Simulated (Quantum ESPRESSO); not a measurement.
# ZrO2 [001], fluorite: the electronic dielectric constant against strain along c

How does ε∞, from linear response (ph.x, fixed occupations, ions clamped), follow the strain along c? The symmetry of the cell is held, so distortions that would lower it, which this phase may prefer, aren't tested.

Calculated with Quantum ESPRESSO 7.5, PBEsol, GBRV 1.5 ultrasoft potentials, cutoff 680 eV, Fermi–Dirac smearing 0.02 eV, k-mesh 8×8×6, no spin polarisation, no spin-orbit coupling.

| strain along c (%) | V (Å³/atom) | ε_xx | ε_yy | ε_zz | mean | gap (eV) |
| --- | --- | --- | --- | --- | --- | --- |
| −3 | 10.604 | 5.916 | 5.916 | 5.685 | 5.839 | 2.919 |
| −2 | 10.675 | 5.886 | 5.886 | 5.731 | 5.834 | 3.067 |
| −1 | 10.746 | 5.860 | 5.860 | 5.784 | 5.835 | 3.207 |
| 0 | 10.819 | 5.839 | 5.839 | 5.842 | 5.840 | 3.335 |
| 2 | 10.967 | 5.809 | 5.809 | 5.976 | 5.864 | 3.087 |
| 3 | 11.042 | 5.800 | 5.800 | 6.051 | 5.883 | 2.954 |

**Question.** Give the mean ε∞ and the long-wavelength refractive index at x = 1, a row left out above (x is the first column).

Least squares with ε = e0 + e1 x + e2 x² gives e0 = 5.8399, e1 = 0.0073786 and e2 = 0.002336. At x = 1 this is 5.850, so n = √ε = 2.419 as an average over directions. The run itself gives 5.850, so the estimate misses by 0.000, a rounding's worth.

Along the table the mean ε∞ doesn't follow the smallest gap simply. Semilocal functionals tend to give ε∞ too large, the k-mesh wasn't converged for it (a zone-centred mesh of this size overestimates it where the gap is small), and polar lattice vibrations add to the static constant, which isn't calculated here.

Wall times in the study that this comes from, which may hold more runs than are used here (Quantum ESPRESSO's pw.x, PBEsol, ZrO2, cutoff 680.3 eV), all on 8 MPI ranks of Arm Neoverse V1, shared host:

| run | atoms | k-mesh | runs | wall time |
| --- | --- | --- | --- | --- |
| cell relaxation | 3 | 9×9×9 | 1 | 6.5 s |
| cell relaxation, bands at fixed density and linear response | 6 | 8×8×6 | 7 | 2.8 to 3.3 min each |
